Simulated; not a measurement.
Records of electronic-structure calculations.

## As4C3 (built on the sites of a database entry of C3N4): from the cell to its phonons

Symmetry: P-43m, No. 215, cubic system. The conventional cell has a = 4.539 Å, b = 4.539 Å, c = 4.539 Å, α = 90.00°, β = 90.00°, γ = 90.00°. C has 4 As at 2.03 Å nearest. Nearest to As lie 3 C at 2.03 Å. Farther neighbours are not listed.

```xyz
7
Lattice="4.5390 0.0000 0.0000 0.0000 4.5390 0.0000 0.0000 0.0000 4.5390" Properties=species:S:1:pos:R:3 pbc="T T T"
C     0.0000    0.0000    2.2695
C     2.2695    0.0000    0.0000
C     0.0000    2.2695    0.0000
As    1.2377    1.2377    3.3013
As    3.3013    3.3013    3.3013
As    1.2377    3.3013    1.2377
As    3.3013    1.2377    1.2377
```

| Property | Result |
| --- | --- |
| method | DFT PBEsol, scalar-relativistic, plane waves, PAW |
| program | unnamed code |
| settings of one run | cutoff 420 eV, 8×8×8 k-mesh, 2×2×2 q-mesh, Methfessel-Paxton occupations, smearing width 0.2 eV |
| cost | 5 runs, 4 min in all on 8 threads of AMD EPYC 7B13 (Zen 3), shared host (the runs of this entry) |
| notes | The structure was built from a prototype and need not be the compound’s stable phase. The program’s warnings: phonon interpolation lacks quadrupole term. With no gap, or one that is small against the smearing, the frequencies hang on the k mesh and the smearing, most of all near Kohn anomalies. The starting cell was built on a prototype and not taken from a measurement, so the phase need not exist. These are harmonic frequencies at zero temperature: anharmonic shifts, linewidths and thermal expansion are left out. |
| space group after relaxation (within 0.01 Å) | P-43m |
| volume per atom | 13.4 Å³ |
| electronic character | no gap on this mesh |
| highest optical mode at the zone centre (no LO-TO term) | 618 cm⁻¹ |
| lowest optical zone-centre mode | 151 cm⁻¹ |
| lowest mode on the q mesh (acoustic modes at Γ apart) | 77.1 cm⁻¹ |
| highest frequency on the path or at a solved wavevector | 650 cm⁻¹ |
| zero-point energy per atom | 64.8 meV |
| heat capacity at 300 K | 19.3 J/(mol atoms K) |
| vibrational entropy at 300 K | 20.2 J/(mol atoms K) |
| Debye temperature (second moment) | 745 K |
| imaginary modes on the 2×2×2 q mesh | none |

The structure is a minimum as far as tested: no mode is imaginary at the 4 irreducible wavevectors of the 2×2×2 mesh, and the softest away from the acoustic zeros lies at 77 cm⁻¹. The optical modes at Γ span 151 to 618 cm⁻¹.

[Logs are printed without paths, hosts, clocks, repeated set-up lines and the standing remarks that a program may print on its own settings, such as how far it seeks lower states.]

[Hosts, paths, dates, database ids (printed as entryN), source tags and the programs' standing remarks are cut or masked in the printed files.]
